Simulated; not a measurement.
# C3N4 (graphitic carbon nitride, triazine, flat): the gap up the ladder of methods

What gap does each level of theory give for C3N4 (graphitic carbon nitride, triazine, flat), and in what time?

Main program and level: unnamed code; density functionals, hybrids and G0W0, plane waves, PAW.

### Step 1. The starting structure

The cell holds 7 atoms: 3 C and 4 N. Cell: a = 4.782 Å, b = 4.782 Å, c = 23.200 Å, α = 90.0°, β = 90.0°, γ = 120.0°. Vacuum lies along c.

The structure was relaxed with PBE. The runs that relaxed it are not among those shown. The Coulomb interaction is cut off across the vacuum.

The logs state that the PAW files were generated under PBE.

### Step 2. PBE on the 6×6×1 mesh

Levels along a band path and on the mesh show where this functional puts the band edges.

This step: DFT, PBE, plane waves, PAW; PAW set soft_1.

Input file input.yaml:

```yaml
crystal:
  lattice:
    - [4.7816677628, 0.0, 0.0]
    - [-2.3908338814, 4.141045755, 0.0]
    - [0.0, 0.0, 23.2]
  atoms:
    - { symbol: C, position: [0.1865246384, 0.8432623192, 0.5] }
    - { symbol: C, position: [0.6567376808, 0.3134753616, 0.5] }
    - { symbol: C, position: [0.6567376808, 0.8432623192, 0.5] }
    - { symbol: "N", position: [0.3368037031, 0.1631962969, 0.5] }
    - { symbol: "N", position: [0.3368037031, 0.6736074062, 0.5] }
    - { symbol: "N", position: [0.8263925938, 0.1631962969, 0.5] }
    - { symbol: "N", position: [0.8333333333, 0.6666666667, 0.5] }
  periodic: [true, true, false]
kpoints:
  mp_grid: { grid: [6, 6, 1] }
  band_path:
    path:
      - [0, 0, 0]
      - [0.5, 0, 0]
      - [0.3333333333333, 0.3333333333333, 0]
      - [0, 0, 0]
    npoints: 10
hamiltonian:
  xc: pbe
  pseudopotentials: { kind: paw, paw: { folder: soft_1 } }
scf:
  occupations: { method: fermi_dirac, width: 0.02 }
  n_extra_bands: 6
output:
  eigenvalues: true
  forces: true
  stress: true
  write_density: true
  write_potential: true
  elf: true
  volumetric_format: npy
```

The run is started by

```sh
$ dft run input.yaml --threads 4 --pin off --max-ram 17510MiB --backend cpu --events-out ev --progress --plain --runs-dir out
```

Numbers of over 12 decimals in the logs are rounded to 6 here.

The program printed:

```text
scf.n_extra_bands = 6 over 16 filled bands (N_el = 32.0): the run solves 22 bands
Engine: dft, aarch64-unknown-linux-gnu
Pseudopotentials: kind: paw
Pseudopotential: C, paw, valence charge 4, recommended cutoff 420 eV (normal), soft_1/C.paw
Pseudopotential: N, paw, valence charge 5, recommended cutoff 420 eV (normal), soft_1/N.paw
Functional definition: PBE
  parameter kappa = 0.804
  parameter beta = 0.066725
  exchange = pbe_x(kappa = kappa, mu = beta*pi^2/3)
  correlation = pbe_c(beta = beta)
Crystal: 7 atoms, lattice volume = 459.386 Å³
Basis set: ecut = 420 eV, 8879 PW (Γ), exchange–correlation on 64×64×320 points (8 copies of the dense FFT grid, shifted against one another)
Bands: 22, of which v1, the nominal top of the filled ones, is band 16 counted from 1 (15 counted from 0)
Symmetry: 12 space group operations
Space group: P-6m2 (ITA 187), of the structure as read, at distance tolerance 7.7e-5 Å
k-points: 7 of 36 (time reversal used)
Non-local potential: C, projectors of the file, l = 0: 2, l = 1: 2, l = 2: 1
Non-local potential: N, projectors of the file, l = 0: 2, l = 1: 2, l = 2: 1
PAW form: soft (Blöchl's): semilocal exchange-correlation on the pseudo side does not see the compensation charge
PAW one-centre angular grid: C, 110 points (default); XC on 64 Gauss nodes
PAW one-centre angular grid: N, 110 points (default); XC on 64 Gauss nodes
Initial density: superposition of atomic densities (neutral atoms: chi_scale 0, normalization atom)
Initial wavefunctions: pseudopotential atomic-orbital guess
Functional: x = pbe(κ = 0.804, μ = 0.219515), c = pbe(β = 0.066725)
SCF iter   1: F=—  HF=-2290.585877 eV  |F-HF|=—  |Δ(HF+E_count)|=         —  Δρ=5.71e-2  dr2=1.31e1  ethr=3.10e-3  ⟨swp⟩=11.4  Hψ=1163  notcnv=0
preconditioner: auto → Resta (q_TF=auto, 1.750 Å⁻¹)  ε∞=1.4  [insulator: Δε(μ)=3.847 eV  Ē_g=16.155 eV  σ=0.020 eV  W_gap=1.00  n_scr=54 (ndim 8)  ℏωp=9.8 eV  f_vac=0.810  D(μ)=0.00/eV (n_scr^D=0)  ε∞_Penn≈1.4  vacuum switching on, ρ_ref=1.9e-2 e/Å³]
SCF iter   2: F=—  HF=-2287.006068 eV  |F-HF|=—  |Δ(HF+E_count)|=    3.58e0  Δρ=3.14e-2  dr2=2.94e0  ethr=3.10e-3  ⟨swp⟩=4.6  Hψ=484  notcnv=0  defer=10
SCF iter   3: F=—  HF=-2286.360609 eV  |F-HF|=—  |Δ(HF+E_count)|=   6.45e-1  Δρ=1.17e-2  dr2=4.36e-1  ethr=3.10e-3  ⟨swp⟩=2.4  Hψ=355  notcnv=0  defer=13
SCF iter   4: F=—  HF=-2286.278214 eV  |F-HF|=—  |Δ(HF+E_count)|=   8.24e-2  Δρ=5.54e-3  dr2=9.00e-2  ethr=1.36e-3  ⟨swp⟩=2.9  Hψ=343  notcnv=0  defer=13
SCF iter   5: F=—  HF=-2286.259601 eV  |F-HF|=—  |Δ(HF+E_count)|=   1.86e-2  Δρ=1.55e-3  dr2=3.54e-3  ethr=2.81e-4  ⟨swp⟩=2.9  Hψ=293  notcnv=0  defer=13
SCF iter   6: F=—  HF=-2286.260133 eV  |F-HF|=—  |Δ(HF+E_count)|=   5.32e-4  Δρ=3.04e-4  dr2=2.05e-4  ethr=1.11e-5  ⟨swp⟩=3.1  Hψ=276  notcnv=0  defer=13
SCF iter   7: F=—  HF=-2286.260202 eV  |F-HF|=—  |Δ(HF+E_count)|=   6.84e-5  Δρ=4.64e-5  dr2=5.28e-6  ethr=6.39e-7  ⟨swp⟩=2.0  Hψ=253  notcnv=0  defer=13
SCF iter   8: F=—  HF=-2286.260259 eV  |F-HF|=—  |Δ(HF+E_count)|=   5.69e-5  Δρ=1.36e-5  dr2=3.77e-7  ethr=1.65e-8  ⟨swp⟩=3.0  Hψ=303  notcnv=0  defer=13
SCF iter   9: F=-2286.260259 eV  HF=-2286.260259 eV  |F-HF|=7.45e-9  |Δ(HF+E_count)|=   9.05e-8  Δρ=2.66e-6  dr2=1.84e-8  ethr=3.13e-10  ⟨swp⟩=25.1  Hψ=1940  notcnv=0
SCF 1 converged in 9 iterations: F = -2286.260259 eV  dr2 = 1.84e-8
[...]
NSCF: frozen V_eff on 31 k-points
WARN: The output density's exchange-correlation potential varies sharply where the density is thin. Do not read a vacuum level from v_tot or v_xc, or from such a field of the output density. On a cell that repeats whose density bears no net charge and no dipole along the vacuum's axis use v_es (v_loc + v_h of the components); under efield.dipole_correction with no amplitude use v_es + v_field, which holds any externa [...]
SCF converged after 9 iterations
Free energy (F): -2286.260259 eV
Harris-Foulkes:  -2286.260259 eV  (|F-HF|=7.45e-9)
Internal energy: -2286.260259 eV  (E = F + TS)
E sigma→0 (E₀):  -2286.260259 eV
Fermi energy:    -3.696714 eV
--- Per-component energies (eV) ---
  E_band       = -456.150826
  E_kinetic    = 780.589381
  E_local      = -25813.604832  (includes V_loc(G=0)·N_el)
  E_nonlocal   = 210.215966
  E_hartree    = 12469.955679
  E_xc         = -373.411587
  E_vxc        = -467.715226  (∫ρ·V_xc dr)
  E_paw        = -813.224226  (= ΣΔE_a)
  E_vpaw       = -105.548289  (= ΣTr[D̂ρ^β])
  E_aug_tail   = 0.003837  (compensation charges beyond the density's cutoff)
  E_ewald      = 11253.215524
  E_smearing   = -0.000000  (= −TS)
  E_closure    = 0.000000  (closes the sum)
  Σ components = -2286.260259   (vs F -2286.260259, Δ=0.00e0)
--- Forces (eV/Å), atoms counted from 1 ---
  atom   1  C      0.00028245     0.00016307     0.00000000
  atom   2  C     -0.00000000    -0.00032614     0.00000000
  atom   3  C     -0.00028245     0.00016307     0.00000000
  atom   4  N      0.00034800    -0.00020092     0.00000000
  atom   5  N     -0.00000000     0.00040184     0.00000000
  atom   6  N     -0.00034800    -0.00020092     0.00000000
  atom   7  N      0.00000000     0.00000000     0.00000000
  max |Σ_I F_I| component: 6.66e-16 eV/Å
--- 2D stress c σ (N/m, compression-positive) ---
        0.003068       0.000000       0.000000
        0.000000       0.003068       0.000000
        0.000000       0.000000       0.000000
  P = ½ c Tr σ = 0.0031 N/m
--- Band table (eV; the first three rows and the last of 7) ---
  k-point 0: bands = [... 12 lower, -8.1519, -7.1654, -4.5162, -4.5162, -2.8775, -2.8775, -0.9303 (-0.9306°), -0.2100 (-0.2248°), ... 2 higher]
  k-point 1: bands = [... 12 lower, -8.2134, -6.8902, -5.0596, -4.6234, -2.6931, -2.3840, -0.6878 (-0.6882°), 0.0332 (0.0184°), ... 2 higher]
  k-point 2: bands = [... 12 lower, -8.3288, -6.7324, -6.3940, -4.8442, -2.3145, -1.3321, 0.0148 (0.0145°), 0.7570 (0.7429°), ... 2 higher]
  k-point 6: bands = [... 12 lower, -7.9724, -7.9236, -6.2084, -5.5848, -2.4982, 0.0333, 1.6237 (1.6237°), 1.7953 (1.7951°), ... 2 higher]
  ° read free of the cell's end (the report's vacuum.weakly_bound_levels)
```

Elapsed: 6 s, on 4 threads of Arm Neoverse V1, shared host; peak memory 0.66 GiB.

Numbers from this step:

- filled bands: 16
- gap: 1.639 eV
- valence top at: Γ
- conduction bottom at: Γ
- least direct gap: 1.639 eV
- cell height: 23.20 Å
- thickness between outer atoms: 0 Å
- ionisation potential (top face): 4.516 eV
- electron affinity (top face): 2.877 eV

Over mesh and path the gap is 1.639 eV, direct, at k = Γ. The program's warnings for this run: xc potential rough in thin density.

### Step 3. r2SCAN on the 6×6×1 mesh

r2SCAN is a meta-GGA: it depends on the kinetic-energy density as well as on the density and its gradient.

This step: DFT, r2SCAN, plane waves, PAW; PAW set soft_1.

Edit input.yaml of step 2 so:

```diff
@@ -17,13 +17,9 @@
   band_path:
-    path:
-      - [0, 0, 0]
-      - [0.5, 0, 0]
-      - [0.3333333333333, 0.3333333333333, 0]
-      - [0, 0, 0]
-    npoints: 10
+    path: [[0.0, 0.0, 0.0], [0.5, 0.0, 0.0], [0.3333333333, 0.3333333333, 0.0]]
+    npoints: 1
 hamiltonian:
-  xc: pbe
+  xc: r2scan
   pseudopotentials: { kind: paw, paw: { folder: soft_1 } }
 scf:
-  occupations: { method: fermi_dirac, width: 0.02 }
+  occupations: { method: fixed }
   n_extra_bands: 6
@@ -33,5 +29 @@
   stress: true
-  write_density: true
-  write_potential: true
-  elf: true
-  volumetric_format: npy
```

The program printed:

```text
[...]
Crystal: 7 atoms, lattice volume = 459.386 Å³
Basis set: ecut = 500 eV, 11587 PW (Γ), exchange–correlation on 144×144×720 points (64 copies of the dense FFT grid, shifted against one another)
Bands: 22, of which v1, the nominal top of the filled ones, is band 16 counted from 1 (15 counted from 0)
Symmetry: 12 space group operations
[...]
k-points: 7 of 36 (time reversal used)
[...]
SCF iter   1: F=—  HF=-2295.023621 eV  |F-HF|=—  |Δ(HF+E_count)|=         —  Δρ=5.55e-2  dr2=1.23e1  dr2_τ=2.07e0  ethr=3.10e-3  ⟨swp⟩=7.0  Hψ=922  notcnv=0  defer=28
[...]
SCF iter   9: F=-2291.624943 eV  HF=-2291.624943 eV  |F-HF|=7.79e-10  |Δ(HF+E_count)|=   1.91e-8  Δρ=6.04e-7  dr2=1.72e-9  dr2_τ=1.12e-10  ethr=5.80e-11  ⟨swp⟩=5.4  Hψ=691  notcnv=0
SCF 1 converged in 9 iterations: F = -2291.624943 eV  dr2 = 1.72e-9
[...]
NSCF: frozen V_eff on 3 k-points
[...]
atom   5  N     -0.00000000     0.31891337     0.00000000
  atom   6  N     -0.27618708    -0.15945669     0.00000000
  atom   7  N      0.00000000     0.00000000     0.00000000
  max |Σ_I F_I| component: 3.52e-16 eV/Å
--- 2D stress c σ (N/m, compression-positive) ---
       -2.137321      -0.000000       0.000000
       -0.000000      -2.137321       0.000000
        0.000000       0.000000       0.000000
  P = ½ c Tr σ = -2.1373 N/m
--- Band table (eV; the first three rows and the last of 7) ---
  k-point 0: bands = [... 12 lower, -8.4109, -7.4918, -4.8275, -4.8275, -2.7746, -2.7746, -0.5561 (-0.5575°), 0.0667 (-0.0100°), ... 2 higher]
  k-point 1: bands = [... 12 lower, -8.4743, -7.1772, -5.3924, -4.9431, -2.5799, -2.2534, -0.3094 (-0.3108°), 0.3105 (0.2337°), ... 2 higher]
  k-point 2: bands = [... 12 lower, -8.5932, -6.9999, -6.7811, -5.1797, -2.1791, -1.1405, 0.4020 (0.4007°), 1.0386 (0.9636°), ... 2 higher]
  k-point 6: bands = [... 12 lower, -8.4623, -8.3473, -6.4467, -5.9441, -2.3625, 0.3071, 2.0470 (2.0467°), 2.2196 (2.2190°), ... 2 higher]
  ° read free of the cell's end (the report's vacuum.weakly_bound_levels)
[key lines of the parts left out:]
SCF converged after 9 iterations
Free energy (F): -2291.624943 eV
Fermi energy:    -4.827503 eV
```

It took 9.1 s on 4 threads; peak memory 1.4 GiB; 34 s of CPU time.

This step gave:

| Property | Result |
| --- | --- |
| gap | 2.053 eV |
| valence top at | Γ |
| conduction bottom at | Γ |
| least direct gap | 2.053 eV |
| cell height | 23.20 Å |
| thickness between outer atoms | 0 Å |
| ionisation potential (top face) | 4.827 eV |
| electron affinity (top face) | 2.775 eV |

Over mesh and listed points the gap is 2.053 eV, direct, at k = Γ. r2SCAN against PBE: 2.053 − 1.639 = +0.414 eV. The runs also differ in plane-wave cutoff (420 eV and 500 eV), so how much of this comes from the functional alone is not known.

### Step 4. HSE06 on the 3×3×1 mesh

HSE06 mixes in a quarter of exact exchange at short range.

This step: DFT, HSE06, plane waves, PAW; PAW set soft_1.

Edit input.yaml of step 3 so:

```diff
@@ -15,3 +15,3 @@
 kpoints:
-  mp_grid: { grid: [6, 6, 1] }
+  mp_grid: { grid: [3, 3, 1] }
   band_path:
@@ -20,3 +20,3 @@
 hamiltonian:
-  xc: r2scan
+  xc: hse06
   pseudopotentials: { kind: paw, paw: { folder: soft_1 } }
@@ -25,5 +25,8 @@
   n_extra_bands: 6
+  convergence: { dr2_threshold: 1.0e-10 }
 output:
   eigenvalues: true
-  forces: true
-  stress: true
+  write_density: true
+  write_potential: true
+  elf: true
+  volumetric_format: npy
```

The program printed:

```text
[...]
davidson cushion auto → on  (no smearing: the cushion is to keep the highest requested band from converging to the state above it; pin scf.eigensolver.cushion to override)
Crystal: 7 atoms, lattice volume = 459.386 Å³
Basis set: ecut = 420 eV, 8879 PW (Γ)
Bands: 22, of which v1, the nominal top of the filled ones, is band 16 counted from 1 (15 counted from 0)
Symmetry: 12 space group operations
[...]
k-points: 3 of 9 (time reversal used)
[...]
Internal energy: -2285.567537 eV  (E = F + TS)
E sigma→0 (E₀):  -2285.567537 eV
Fermi energy:    -5.685146 eV
[...]
--- Band table (eV) ---
  k-point 0: bands = [... 12 lower, -8.9692, -8.1048, -5.6851, -5.6851, -2.4458, -2.4458, -0.7266, -0.1111, ... 2 higher]
  k-point 1: bands = [... 12 lower, -9.1569, -7.7066, -7.4968, -6.0463, -1.8044, -0.7484, 0.2316, 0.8622, ... 2 higher]
  k-point 2: bands = [... 12 lower, -9.4366, -9.3530, -6.8870, -6.8304, -2.0106, 0.8040, 1.9012, 2.0504, ... 2 higher]
  the weakly bound empty levels are not read free of the cell's end (exact_exchange)
[key lines of the parts left out:]
Free energy (F): -2285.567537 eV
```

Run time: 42 s. Hardware: 4 threads; peak memory 0.85 GiB.

Numbers from this step:

```yaml
gap: 3.239 eV
valence_top_at: Γ
conduction_bottom_at: Γ
least_direct_gap: 3.239 eV
ionisation_potential_top_face: 5.685 eV
electron_affinity_top_face: 2.446 eV
exact_exchange_fraction: 0.25
```

Over mesh and listed points the gap is 3.239 eV, direct, at k = Γ. HSE06 against PBE: 3.239 − 1.639 = +1.600 eV. The runs also differ in mesh (6×6×1 and 3×3×1), so how much of this comes from the functional alone is not known. The program's warnings for this run: xc potential rough in thin density.

### Step 5. PBE0 on the 3×3×1 mesh

PBE0 mixes in a quarter of exact exchange at all distances.

This step: DFT, PBE0, plane waves, PAW; PAW set soft_1.

Edit input.yaml of step 4 so:

```diff
@@ -20,3 +20,3 @@
 hamiltonian:
-  xc: hse06
+  xc: pbe0
   pseudopotentials: { kind: paw, paw: { folder: soft_1 } }
@@ -25,8 +25,3 @@
   n_extra_bands: 6
-  convergence: { dr2_threshold: 1.0e-10 }
 output:
   eigenvalues: true
-  write_density: true
-  write_potential: true
-  elf: true
-  volumetric_format: npy
```

The program printed:

```text
[...]
Crystal: 7 atoms, lattice volume = 459.386 Å³
Basis set: ecut = 420 eV, 8879 PW (Γ)
Bands: 22, of which v1, the nominal top of the filled ones, is band 16 counted from 1 (15 counted from 0)
Symmetry: 12 space group operations
[...]
k-points: 3 of 9 (time reversal used)
[...]
Internal energy: -2285.979479 eV  (E = F + TS)
E sigma→0 (E₀):  -2285.979479 eV
Fermi energy:    -6.085619 eV
[...]
--- Band table (eV) ---
  k-point 0: bands = [... 12 lower, -9.3663, -8.4978, -6.0856, -6.0856, -2.0772, -2.0772, -0.4643, 0.0285, ... 2 higher]
  k-point 1: bands = [... 12 lower, -9.5589, -8.1166, -7.8842, -6.4488, -1.4316, -0.3662, 0.4970, 1.0030, ... 2 higher]
  k-point 2: bands = [... 12 lower, -9.8497, -9.7691, -7.2621, -7.2387, -1.6470, 1.2029, 2.1957, 2.3297, ... 2 higher]
  the weakly bound empty levels are not read free of the cell's end (exact_exchange)
[key lines of the parts left out:]
Free energy (F): -2285.979479 eV
```

The job ended after 39 s (4 threads; peak memory 0.87 GiB).

Numbers from this step:

```yaml
gap: 4.008 eV
valence_top_at: Γ
conduction_bottom_at: Γ
least_direct_gap: 4.008 eV
ionisation_potential_top_face: 6.086 eV
electron_affinity_top_face: 2.077 eV
exact_exchange_fraction: 0.25
```

Over mesh and listed points the gap is 4.008 eV, direct, at k = Γ. PBE0 against HSE06: 4.008 − 3.239 = +0.769 eV, with the same mesh, files and cutoff, and both edges at the same k points.

### Step 6. G0W0@PBE, 3×3×1 mesh, 546 empty bands, screening to 65 eV, PAW set soft_1 files

G0W0 replaces the xc potential by a self-energy built once from the orbitals of the start. Levels are corrected in the window of bands that the input names, at points of the mesh.

This step: G0W0 on PBE, plane waves, PAW; PAW set soft_1.

Edit input.yaml of step 5 so:

```diff
@@ -16,7 +16,4 @@
   mp_grid: { grid: [3, 3, 1] }
-  band_path:
-    path: [[0.0, 0.0, 0.0], [0.5, 0.0, 0.0], [0.3333333333, 0.3333333333, 0.0]]
-    npoints: 1
 hamiltonian:
-  xc: pbe0
+  xc: pbe
   pseudopotentials: { kind: paw, paw: { folder: soft_1 } }
@@ -24,4 +21,8 @@
   occupations: { method: fixed }
-  n_extra_bands: 6
-output:
-  eigenvalues: true
+  convergence: { dr2_threshold: 1.0e-10 }
+gw:
+  n_empty_bands: 546
+  ecut_chi: 65.0
+  qp_bands: [v2, c2]
+  qp_kpoints: band_edges
+  screening: { model: contour_deformation }
```

The program printed:

```text
[...]
Crystal: 7 atoms, lattice volume = 459.386 Å³
Basis set: ecut = 420 eV, 8879 PW (Γ)
Bands: 23, of which v1, the nominal top of the filled ones, is band 16 counted from 1 (15 counted from 0)
Symmetry: 12 space group operations
[...]
k-points: 3 of 9 (time reversal used)
[...]
1    18     -1.3325   -10.3459    -3.7964   -15.9934  0.7597     0.6492     0.5186  root ?
     2    15     -6.2090   -20.1413     2.0665   -17.5010  0.7584    -6.7887    -6.7827  root
     2    16     -5.5850   -23.7963     4.2766   -18.6326  0.7344    -6.4984    -6.4721  root
     2    17     -2.4985   -10.3651    -3.3549   -15.5509  0.7746    -0.5803    -0.6677  root
     2    18      0.0330   -10.7222    -4.6638   -17.2087  0.7144     2.1096     1.8557  root ?
[key lines of the parts left out:]
SCF converged after 11 iterations
Free energy (F): -2286.259150 eV
Fermi energy:    -4.516363 eV
```

Elapsed: 1.8 min, on 4 threads; peak memory 4.6 GiB; 6.8 min of CPU time.

This step gave:

```
bands summed                                    : 562
plane waves in the screening matrix             : 553
G0W0 gap over the corrected points              : 4.208 eV
k of the valence top                            : 0, 0, 0
k of the conduction bottom                      : 0, 0, 0
starting gap on the mesh                        : 1.638 eV
Z at the valence top                            : 0.7551
Z at the conduction bottom                      : 0.7800
least direct G0W0 gap over the corrected points : 4.208 eV
```

Over all 3 irreducible mesh points the G0W0 gap is 4.208 eV, direct, at k = Γ. The PBE gap of this run on the mesh is 1.638 eV. The two states that bound the G0W0 gap lie that far apart at the start, so the correction of the gap is 4.208 − 1.638 = +2.570 eV. The program marks 2 of the 12 corrected levels as in doubt (energies apart, Σc rises), neither edge state among them.

(Part 1 of 2 ends here.)

[Paths, hosts, dates, memory and timing lines, banners, echoed tables and standing remarks are left out of the program output.]

[Logs are printed without paths, hosts, clocks, repeated set-up lines and the standing remarks that a program may print on its own settings, such as how far it seeks lower states.]

[Runs of the session that timed out or met a known fault of the program may be left out.]

[Cells called generated may have been cut or substituted from an entry of the Crystallography Open Database or the Materials Project.]

[Hosts, paths, dates, database ids (printed as entryN), source tags and the programs' standing remarks are cut or masked in the printed files.]
